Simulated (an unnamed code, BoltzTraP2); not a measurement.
# Band extrema and thermoelectric coefficients of GeBr2 (invented, CdI2 type)

How do electrons and holes move in GeBr2 (invented, CdI2 type)? Find the band edges, their curvature and the transport coefficients against doping.

Program: the unnamed code. Level of theory: DFT LDA, scalar-relativistic, plane waves, PAW. Results are calculated unless marked as measured.

### Step 1. Set-up

Symmetry: P-3m1, No. 164, trigonal system. The conventional cell has a = 3.804 Å, b = 3.804 Å, c = 6.406 Å, α = 90.00°, β = 90.00°, γ = 120.00°. Nearest to Ge lie 6 Br at 2.69 Å. Nearest to Br lie 3 Ge at 2.69 Å. Farther neighbours and most contacts between anions are not listed.

### Step 2. A first look on a coarse mesh

A coarse mesh with broad smearing shows cheaply whether there is a gap and how far the cell is from rest. The later settings follow from it.

input.yaml

```yaml
crystal:
  lattice:
    - [3.804231, 0.0, 0.0]
    - [-1.902116, 3.294561, 0.0]
    - [0.0, 0.0, 6.40614]
  atoms:
    - { symbol: Ge, position: [0.0, 0.0, 0.0] }
    - { symbol: Br, position: [0.333333, 0.666667, 0.242435] }
    - { symbol: Br, position: [0.666667, 0.333333, 0.757565] }
kpoints:
  mp_grid: { grid: [6, 6, 4] }
hamiltonian:
  xc: lda
scf:
  occupations: { method: gaussian, width: 0.1 }
output:
  forces: true
  stress: true
  eigenvalues: true
```

The run is started by

```console
dft run input.yaml --threads 2 --pin off --max-ram 5120MiB --backend cpu --events-out ev --progress --plain --runs-dir out
```

Numbers of over 12 decimals in the logs are rounded to 6 here.

The program printed:

```text
Warning: the atoms were moved onto the symmetric positions of the space group found under crystal.symmetry.tolerance 1.0e-5 (fractional; no operation is sought that the atoms, as they stand in a round, miss by more than twice it, and no atom is moved by as much as it), and the run uses the moved positions. Before a round's move an operation carried an atom to 3.80e-6 Å from where it should land, the largest such dist [...]
Engine: dft, aarch64-unknown-linux-gnu
Pseudopotentials: kind: paw
Pseudopotential: Ge, paw, valence charge 14, recommended cutoff 420 eV (normal), Ge.paw
Pseudopotential: Br, paw, valence charge 7, recommended cutoff 420 eV (normal), Br.paw
Functional definition: SPW92
  exchange = slater_x
  correlation = pw_c
Crystal: 3 atoms, lattice volume = 80.290 Å³
Basis set: ecut = 420 eV, 1557 PW (Γ)
Bands: 18, of which v1, the nominal top of the filled ones, is band 14 counted from 1 (13 counted from 0)
Symmetry: 12 space group operations
Space group: P-3m1 (ITA 164), of the structure as read, at distance tolerance 4.3e-5 Å
k-points: 24 of 144
Non-local potential: Ge, projectors of the file, l = 0: 2, l = 1: 2, l = 2: 3, l = 3: 1
Non-local potential: Br, projectors of the file, l = 0: 2, l = 1: 2, l = 2: 2
PAW form: soft (Blöchl's): semilocal exchange-correlation on the pseudo side does not see the compensation charge
PAW frozen core: Ge, regenerated for the run's functional, and the local potential with it (the file was generated under x = pbe(κ = 0.804, μ = 0.219515), c = pbe(β = 0.066725))
PAW frozen core: Br, regenerated for the run's functional, and the local potential with it (the file was generated under x = pbe(κ = 0.804, μ = 0.219515), c = pbe(β = 0.066725))
PAW one-centre angular grid: Ge, 590 points (default); XC on 64 Gauss nodes
PAW one-centre angular grid: Br, 110 points (default); XC on 64 Gauss nodes
Initial density: superposition of atomic densities (neutral atoms: chi_scale 0, normalization atom), corrected by the library's trained network
Initial wavefunctions: pseudopotential atomic-orbital guess
Functional: x = slater, c = lda
SCF iter   1: F=—  HF=-9604.935817 eV  |F-HF|=—  |Δ(HF+E_count)|=         —  Δρ=3.93e-3  dr2=8.65e-3  ethr=1.77e-3  ⟨swp⟩=6.2  Hψ=2276  notcnv=0
preconditioner: auto → Resta (q_TF=auto, 2.289 Å⁻¹)  ε∞=3.8  [insulator: Δε(μ)=1.865 eV  Ē_g=10.437 eV  σ=0.100 eV  W_gap=1.00  n_scr=22 (ndim 8)  ℏωp=17.6 eV  f_vac=0.049  D(μ)=0.00/eV (n_scr^D=0)  ε∞_Penn≈3.8]
SCF iter   2: F=—  HF=-9604.932392 eV  |F-HF|=—  |Δ(HF+E_count)|=   3.43e-3  Δρ=2.20e-3  dr2=2.48e-3  ethr=3.09e-5  ⟨swp⟩=2.8  Hψ=935  notcnv=0
SCF iter   3: F=—  HF=-9604.931739 eV  |F-HF|=—  |Δ(HF+E_count)|=   6.53e-4  Δρ=2.30e-4  dr2=5.52e-5  ethr=8.87e-6  ⟨swp⟩=2.7  Hψ=666  notcnv=0
SCF iter   4: F=—  HF=-9604.931731 eV  |F-HF|=—  |Δ(HF+E_count)|=   7.71e-6  Δρ=7.96e-5  dr2=8.05e-6  ethr=1.97e-7  ⟨swp⟩=2.6  Hψ=661  notcnv=0
SCF iter   5: F=—  HF=-9604.931733 eV  |F-HF|=—  |Δ(HF+E_count)|=   1.12e-6  Δρ=4.53e-5  dr2=1.65e-6  ethr=2.88e-8  ⟨swp⟩=2.0  Hψ=768  notcnv=0
SCF iter   6: F=—  HF=-9604.931731 eV  |F-HF|=—  |Δ(HF+E_count)|=   1.26e-6  Δρ=1.31e-5  dr2=1.01e-7  ethr=5.88e-9  ⟨swp⟩=2.0  Hψ=768  notcnv=0
SCF iter   7: F=-9604.931731 eV  HF=-9604.931731 eV  |F-HF|=4.38e-9  |Δ(HF+E_count)|=   7.44e-8  Δρ=4.17e-6  dr2=9.09e-9  ethr=3.57e-10  ⟨swp⟩=4.9  Hψ=1805  notcnv=0
SCF 1 converged in 7 iterations: F = -9604.931731 eV  dr2 = 9.09e-9
  greatest PAW one-centre occupation: 0.999 electrons in one spin orbital (limit 2), on the Ge atom at site 0 (counted from 0), in its partial waves of l = 2
SCF converged after 7 iterations
Free energy (F): -9604.931731 eV
Harris-Foulkes:  -9604.931731 eV  (|F-HF|=4.38e-9)
Internal energy: -9604.931731 eV  (E = F + TS)
E sigma→0 (E₀):  -9604.931731 eV
Fermi energy:    5.647393 eV
--- Per-component energies (eV) ---
  E_band       = -218.673029
  E_kinetic    = 379.501694
  E_local      = -3510.281180  (includes V_loc(G=0)·N_el)
  E_nonlocal   = 559.038980
  E_hartree    = 1477.735533
  E_xc         = -598.335837
  E_vxc        = -275.466062  (∫ρ·V_xc dr)
  E_paw        = -6255.140577  (= ΣΔE_a)
  E_vpaw       = -326.937033  (= ΣTr[D̂ρ^β])
  E_aug_tail   = 0.000340  (compensation charges beyond the density's cutoff)
  E_ewald      = -1659.772035
  E_core_change = 2.321349  (= ΣΔE_core)
  E_smearing   = -0.000000  (= −TS)
  E_closure    = 0.000000  (closes the sum)
  Σ components = -9604.931731   (vs F -9604.931731, Δ=0.00e0)
--- Forces (eV/Å), atoms counted from 1 ---
  atom   1  Ge     0.00000000     0.00000000     0.00000000
  atom   2  Br     0.00000000     0.00000000     0.65851353
  atom   3  Br    -0.00000000    -0.00000000    -0.65851353
  max |Σ_I F_I| component: 1.11e-16 eV/Å
--- Stress (GPa, compression-positive) ---
        4.137989       0.000000      -0.000000
        0.000000       4.137989       0.000000
       -0.000000       0.000000       3.200952
  P = ⅓ Tr σ = 3.8256 GPa (38.256 kbar)
--- Band table (eV; the first three rows and the last of 24) ---
  k-point 0: bands = [... 10 lower, 2.8093, 2.8108, 2.8108, 3.4672, 6.7987, 8.1043, 8.1043, 11.5851]
  k-point 1: bands = [... 10 lower, 2.6870, 2.8581, 2.8581, 4.1602, 6.6991, 8.0463, 8.0463, 11.9508]
  k-point 2: bands = [... 10 lower, 2.6640, 2.8909, 2.8909, 4.5671, 6.5841, 7.9899, 7.9899, 12.1461]
  k-point 23: bands = [... 10 lower, 0.3599, 2.5993, 2.5993, 4.6158, 8.2310, 8.2310, 9.3736, 12.4186]
```

Wall time 1.5 s (2 threads of Arm Neoverse V2, shared host); peak memory 0.32 GiB; 2.4 s of CPU time.

Reading the cycles: dr2 is the Hartree energy of the density residual (eV), the measure of convergence; HF is the Harris–Foulkes estimate of the energy, which meets the free energy F at convergence.

Numbers from this step:

- free energy: -9604.9317 eV
- pressure: 3.826 GPa
- energy per atom: -3201.6439 eV
- volume per atom: 26.76 Å³
- VBM k: 0, 0.1667, -0.25
- CBM k: 0, 0, -0.5
- gap on the ground-state mesh: 1.883 eV
- direct gap on the ground-state mesh: 2.017 eV

Force by atom:

| atom | x (eV/Å) | y (eV/Å) | z (eV/Å) | size |
| --- | --- | --- | --- | --- |
| Ge1 | 0.000 | 0.000 | 0.000 | 0.000 |
| Br2 | 0.000 | 0.000 | 0.659 | 0.659 |
| Br3 | 0.000 | 0.000 | -0.659 | 0.659 |

The cell starts compressed (3.8 GPa), and the mesh shows a gap of 1.88 eV.

### Step 3. Rough relaxation

The start is far from rest, so a rough relaxation on the coarse mesh comes first.

input.yaml: that of step 2 with these lines changed.

```diff
@@ -19 +19,6 @@
   eigenvalues: true
+relax:
+  adjacent_minimum: "off"
+  f_tol: 0.05
+  max_steps: 80
+  cell: { stress_tol: 0.5 }
```

The program printed:

```text
[...]
Crystal: 3 atoms, lattice volume = 80.290 Å³
Basis set: ecut = 420 eV, 1557 PW (Γ)
Bands: 18, of which v1, the nominal top of the filled ones, is band 14 counted from 1 (13 counted from 0)
Symmetry: 12 space group operations
[...]
k-points: 24 of 144
[...]
SCF iter   1: F=—  HF=-9604.935817 eV  |F-HF|=—  |Δ(HF+E_count)|=         —  Δρ=3.93e-3  dr2=8.65e-3  ethr=1.77e-3  ⟨swp⟩=6.2  Hψ=2276  notcnv=0
[...]
SCF iter   7: F=-9604.931731 eV  HF=-9604.931731 eV  |F-HF|=4.38e-9  |Δ(HF+E_count)|=   7.43e-8  Δρ=4.17e-6  dr2=9.09e-9  ethr=3.57e-10  ⟨swp⟩=4.9  Hψ=1789  notcnv=0
SCF 1 converged in 7 iterations: F = -9604.931731 eV  dr2 = 9.09e-9
[...]
relax step   1: F+E_penalty+E_count = -9604.93173136 eV  Δ(F+E_penalty+E_count) = +0.000e0 eV  max|allowed force component| = 6.585e-1 eV/Å  Δτ_max = 0.0000 Å  P = +3.826 GPa  Ω = 80.290 Å³  (7 SCF iters, dr2 threshold 1.00e-7 eV, accepted)
Crystal: 3 atoms, lattice volume = 82.291 Å³
Basis set: ecut = 420 eV, 1653 PW (Γ)
[...]
iter 1 solved again at ethr=1.39e-4 eV; its pass at ethr=3.10e-3 eV (dr2=3.88e-2 eV) is discarded
[...]
SCF iter   6: F=-9604.978303 eV  HF=-9604.978303 eV  |F-HF|=4.48e-8  |Δ(HF+E_count)|=   1.81e-6  Δρ=1.52e-5  dr2=1.48e-7  ethr=1.07e-9  ⟨swp⟩=5.2  Hψ=2435  notcnv=0
SCF 2 converged in 6 iterations: F = -9604.978303 eV  dr2 = 1.48e-7
relax step   2: F+E_penalty+E_count = -9604.97830262 eV  Δ(F+E_penalty+E_count) = -4.657e-2 eV  max|allowed force component| = 5.066e-1 eV/Å  Δτ_max = 0.1937 Å  P = -1.920 GPa  Ω = 82.291 Å³  energy of the carried Pulay correction = -3.422e-4 eV  (6 SCF iters, dr2 threshold 3.00e-7 eV, accepted)
Crystal: 3 atoms, lattice volume = 83.038 Å³
Basis set: ecut = 420 eV, 1641 PW (Γ)
[...]
SCF iter   6: F=-9605.028771 eV  HF=-9605.028771 eV  |F-HF|=1.02e-9  |Δ(HF+E_count)|=   4.17e-7  Δρ=6.42e-6  dr2=4.29e-8  ethr=1.07e-9  ⟨swp⟩=7.0  Hψ=2090  notcnv=0
SCF 3 converged in 6 iterations: F = -9605.028771 eV  dr2 = 4.29e-8
relax step   3: F+E_penalty+E_count = -9605.02877071 eV  Δ(F+E_penalty+E_count) = -5.047e-2 eV  max|allowed force component| = 4.880e-2 eV/Å  Δτ_max = 0.0919 Å  P = -0.467 GPa  Ω = 83.038 Å³  energy of the carried Pulay correction = -4.677e-4 eV  (6 SCF iters, dr2 threshold 3.00e-7 eV, accepted)
[...]
relax step   4: F+E_penalty+E_count = -9605.03187762 eV  Δ(F+E_penalty+E_count) = -3.107e-3 eV  max|allowed force component| = 7.970e-3 eV/Å  Δτ_max = 0.0109 Å  P = +0.023 GPa  Ω = 81.644 Å³  energy of the carried Pulay correction = -2.325e-4 eV  (5 SCF iters, dr2 threshold 3.00e-7 eV, accepted)
[...]
SCF iter   5: F=-9605.032084 eV  HF=-9605.032084 eV  |F-HF|=8.53e-10  |Δ(HF+E_count)|=   4.72e-9  Δρ=1.06e-6  dr2=6.98e-10  ethr=1.07e-11  ⟨swp⟩=5.0  Hψ=1519  notcnv=0
SCF 5 converged in 5 iterations: F = -9605.032084 eV  dr2 = 6.98e-10
relax step   5: F+E_penalty+E_count = -9605.03208432 eV  Δ(F+E_penalty+E_count) = -2.067e-4 eV  max|allowed force component| = 7.896e-3 eV/Å  Δτ_max = 0.0000 Å  P = +0.023 GPa  Ω = 81.644 Å³  stress off target by 1.28e-1 GPa  SCF on the basis re-selected at this cell (its energy is not comparable with the rows above)  (5 SCF iters)
basis re-selected at this cell: Δ(F+E_penalty+E_count) = -2.067e-4 eV, ΔP = -0.000 GPa vs the last step (what re-selecting the basis moved, of the pressure what is left beyond the Pulay correction that the steps carried, after the strain that the cell walked since its last selection, with what the two solves' SCF thresholds leave and, on support functions, any second-order correction that the steps lacked; it is no m [...]
SCF converged after 5 iterations
Free energy (F): -9605.032084 eV
[...]
Internal energy: -9605.032084 eV  (E = F + TS)
E sigma→0 (E₀):  -9605.032084 eV
Fermi energy:    5.283139 eV
[...]
--- Forces (eV/Å), atoms counted from 1 ---
  atom   1  Ge     0.00000000    -0.00000000     0.00000000
  atom   2  Br    -0.00000000     0.00000000     0.00789634
  atom   3  Br     0.00000000     0.00000000    -0.00789634
  max |Σ_I F_I| component: 1.85e-17 eV/Å
--- Stress (GPa, compression-positive) ---
        0.097796       0.000000       0.000000
        0.000000       0.097796      -0.000000
        0.000000       0.000000      -0.127950
  P = ⅓ Tr σ = 0.0225 GPa (0.225 kbar)
--- Band table (eV; the first three rows and the last of 24) ---
  k-point 0: bands = [... 10 lower, 2.6386, 2.6386, 2.9028, 2.9355, 6.5625, 7.7388, 7.7388, 11.6613]
  k-point 1: bands = [... 10 lower, 2.5419, 2.7495, 2.7495, 3.8925, 6.4069, 7.6408, 7.6408, 11.7794]
  k-point 2: bands = [... 10 lower, 2.5075, 2.8032, 2.8032, 4.3435, 6.2227, 7.5468, 7.5468, 11.6015]
  k-point 23: bands = [... 10 lower, 0.4029, 2.7039, 2.7039, 4.2817, 7.6850, 7.6850, 8.7195, 12.2737]
--- Relaxed structure (4 steps of the walk, 4 accepted, 1 SCFs on fresh bases) ---
  F+E_penalty+E_count = -9605.03208432 eV   max|allowed force component| = 7.896e-3 eV/Å   (the final SCF, on the basis selected at the relaxed cell)
  cell:  # Å, volume = 81.6443 Å³
    - [3.911292, 2.9679922324246805e-7, 6.965084174210726e-19]
    - [-1.955646, 3.387278, -1.3930164686666148e-18]
    - [1.17288640154946e-18, -2.031497770970062e-18, 6.162468]
  atoms:
    - { symbol: Ge, position: [0, 0, 0] }
    - { symbol: Br, position: [0.333333, 0.666667, 0.260025] }
    - { symbol: Br, position: [0.666667, 0.333333, 0.739975] }
```

Elapsed: 5.5 s, on 2 threads; peak memory 0.34 GiB.

Step by step:

| step | energy less that of the first step (eV) | largest force component (eV/Å) | pressure (GPa) | volume (Å³) |
| --- | --- | --- | --- | --- |
| 1 | 0.0000 | 0.6585 | 3.83 | 80.29 |
| 2 | -0.0466 | 0.5066 | -1.92 | 82.29 |
| 3 | -0.0970 | 0.0488 | -0.47 | 83.04 |
| 4 | -0.1001 | 0.0080 | 0.02 | 81.64 |
| 5* | -0.1004 | 0.0079 | 0.02 | 81.64 |

Relaxation steps marked * repeat the geometry before them on a plane-wave basis chosen anew for their cell, so energy and pressure can jump there.

Forces are held to the 12 operations that the run works with; a distortion that breaks them can't arise in this run.

| conventional cell, symmetrised | before | after | change |
| --- | --- | --- | --- |
| a (Å) | 3.804 | 3.911 | +2.8 % |
| b (Å) | 3.804 | 3.911 | +2.8 % |
| c (Å) | 6.406 | 6.162 | -3.8 % |
| volume (Å³/atom) | 26.76 | 27.21 | +1.7 % |

The atoms that moved most (Å, as changes of fractional coordinates times the final cell):

| atom | dx | dy | dz | length |
| --- | --- | --- | --- | --- |
| Br2 | 0.000 | 0.000 | 0.108 | 0.108 |
| Br3 | 0.000 | 0.000 | -0.108 | 0.108 |

Final coordinates:

```xyz
3
Lattice="3.9113 0.0000 0.0000 -1.9556 3.3873 0.0000 0.0000 0.0000 6.1625" Properties=species:S:1:pos:R:3 pbc="T T T"
Ge    0.0000    0.0000    0.0000
Br    0.0000    2.2582    1.6024
Br    1.9556    1.1291    4.5601
```

Numbers from this step:

```
free energy                         : -9605.0321 eV
pressure                            : 0.02255 GPa
energy per atom                     : -3201.6774 eV
volume per atom                     : 27.21 Å³
VBM k                               : 0, 0, -0.5
gap on the ground-state mesh        : 1.879 eV
direct gap on the ground-state mesh : 1.879 eV
```

The relaxation ends with a largest force component of 0.0079 eV/Å and a pressure of 0.02 GPa.

### Step 4. Relaxing the structure

Gaps and masses hang on the geometry, which is therefore relaxed at this level first.

input.yaml

```yaml
crystal:
  lattice:
    - [3.9112923981, 2.968e-07, 0.0]
    - [-1.9556464561, 3.38727843, 0.0]
    - [0.0, 0.0, 6.1624676284]
  atoms:
    - { symbol: Ge, position: [0.0, 0.0, 0.0] }
    - { symbol: Br, position: [0.3333333333, 0.6666666667, 0.26002546] }
    - { symbol: Br, position: [0.6666666667, 0.3333333333, 0.73997454] }
kpoints:
  mp_grid: { grid: [9, 9, 6] }
hamiltonian:
  xc: lda
scf:
  occupations: { method: gaussian, width: 0.02 }
output:
  forces: true
  stress: true
  eigenvalues: true
relax:
  adjacent_minimum: "off"
  f_tol: 0.005
  max_steps: 80
  cell: { stress_tol: 0.05 }
```

The program printed:

```text
[...]
Crystal: 3 atoms, lattice volume = 81.644 Å³
Basis set: ecut = 420 eV, 1617 PW (Γ)
Bands: 18, of which v1, the nominal top of the filled ones, is band 14 counted from 1 (13 counted from 0)
Symmetry: 12 space group operations
[...]
k-points: 62 of 486
[...]
--- Relaxed structure (4 steps of the walk, 4 accepted, 1 SCFs on fresh bases) ---
[...]
cell:  # Å, volume = 81.3487 Å³
    - [3.920965, 2.9754190955169436e-7, 0]
    - [-1.960483, 3.395655, 0]
    - [0, 0, 6.109899]
  atoms:
    - { symbol: Ge, position: [0, 0, 0] }
    - { symbol: Br, position: [0.333333, 0.666667, 0.261287] }
    - { symbol: Br, position: [0.666667, 0.333333, 0.738713] }
[key lines of the parts left out:]
SCF converged after 6 iterations
Free energy (F): -9605.033411 eV
Fermi energy:    5.311675 eV
P = ⅓ Tr σ = 0.0019 GPa (0.019 kbar)
```

Run time: 13 s. Hardware: 2 threads; peak memory 0.38 GiB.

Step by step:

| step | energy less that of the first step (eV) | largest force component (eV/Å) | pressure (GPa) | volume (Å³) |
| --- | --- | --- | --- | --- |
| 1 | 0.0000 | 0.0049 | 0.02 | 81.64 |
| 2 | -0.0003 | 0.0064 | -0.02 | 81.50 |
| 3 | -0.0004 | 0.0109 | 0.00 | 81.51 |
| 4 | -0.0005 | 0.0016 | 0.00 | 81.35 |
| 5* | -0.0004 | 0.0016 | 0.00 | 81.35 |

Relaxation steps marked * repeat the geometry before them on a plane-wave basis chosen anew for their cell, so energy and pressure can jump there.

The run keeps the 12 symmetry operations that it works with, so distortions that break them were not tested.

| conventional cell, symmetrised | before | after | change |
| --- | --- | --- | --- |
| a (Å) | 3.911 | 3.921 | +0.2 % |
| b (Å) | 3.911 | 3.921 | +0.2 % |
| c (Å) | 6.162 | 6.110 | -0.9 % |
| volume (Å³/atom) | 27.21 | 27.12 | -0.4 % |

Final coordinates:

```xyz
3
Lattice="3.9210 0.0000 0.0000 -1.9605 3.3957 0.0000 0.0000 0.0000 6.1099" Properties=species:S:1:pos:R:3 pbc="T T T"
Ge    0.0000    0.0000    0.0000
Br    0.0000    2.2638    1.5964
Br    1.9605    1.1319    4.5135
```

Numbers from this step:

```yaml
free_energy: -9605.0334 eV
pressure: 0.001945 GPa
energy_per_atom: -3201.6778 eV
volume_per_atom: 27.12 Å³
gap_on_the_ground_state_mesh: 1.853 eV
direct_gap_on_the_ground_state_mesh: 1.853 eV
```

The cell shrank by 0.4 % in volume. First to last step the energy falls by 0.000 eV, across changes of basis; the largest move, 0.008 Å, is that of Br3 and 1 other atom alike.

### Step 5. Tight relaxation

The runs that follow take small differences, which need a base closer to rest than an ordinary relaxation gives.

input.yaml, the sections that differ from step 4:

```yaml
crystal:
  lattice:
    - [3.9209652486, 2.975e-07, 0.0]
    - [-1.960482882, 3.3956553638, 0.0]
    - [0.0, 0.0, 6.1098990797]
  atoms:
    - { symbol: Ge, position: [0.0, 0.0, 0.0] }
    - { symbol: Br, position: [0.3333333333, 0.6666666667, 0.2612869179] }
    - { symbol: Br, position: [0.6666666667, 0.3333333333, 0.7387130821] }
scf:
  occupations: { method: fixed }
relax:
  adjacent_minimum: "off"
  f_tol: 0.001
  max_steps: 60
  cell: { stress_tol: 0.01 }
# kpoints, hamiltonian, output: as in step 4
```

The program printed:

```text
[...]
Crystal: 3 atoms, lattice volume = 81.349 Å³
Basis set: ecut = 420 eV, 1617 PW (Γ)
Bands: 18, of which v1, the nominal top of the filled ones, is band 14 counted from 1 (13 counted from 0)
Symmetry: 12 space group operations
[...]
k-points: 62 of 486
[...]
--- Relaxed structure (3 steps of the walk, 3 accepted, 1 SCFs on fresh bases) ---
[...]
cell:  # Å, volume = 81.3812 Å³
    - [3.921209, 2.975516377693965e-7, 0]
    - [-1.960605, 3.395866, 0]
    - [0, 0, 6.111582]
  atoms:
    - { symbol: Ge, position: [0, 0, 0] }
    - { symbol: Br, position: [0.333333, 0.666667, 0.261158] }
    - { symbol: Br, position: [0.666667, 0.333333, 0.738842] }
[key lines of the parts left out:]
SCF converged after 6 iterations
Free energy (F): -9605.033413 eV
Fermi energy:    4.378497 eV
P = ⅓ Tr σ = 0.0014 GPa (0.014 kbar)
```

Wall time 10 s (2 threads); peak memory 0.38 GiB.

Little changed from the start: no atom moved by 0.005 Å and no cell edge by 0.1 %.

Numbers from this step:

| Item | Value |
| --- | --- |
| pressure | 0.001408 GPa |
| volume per atom | 27.13 Å³ |
| gap on the ground-state mesh | 1.855 eV |
| direct gap on the ground-state mesh | 1.855 eV |

(Part 1 of 3 ends here.)

[Launcher and loader lines and one remark on files are left out of these logs.]

[Logs are printed without paths, hosts, clocks, repeated set-up lines and the standing remarks that a program may print on its own settings, such as how far it seeks lower states.]

[Hosts, paths, dates, database ids (printed as entryN), source tags and the programs' standing remarks are cut or masked in the printed files.]
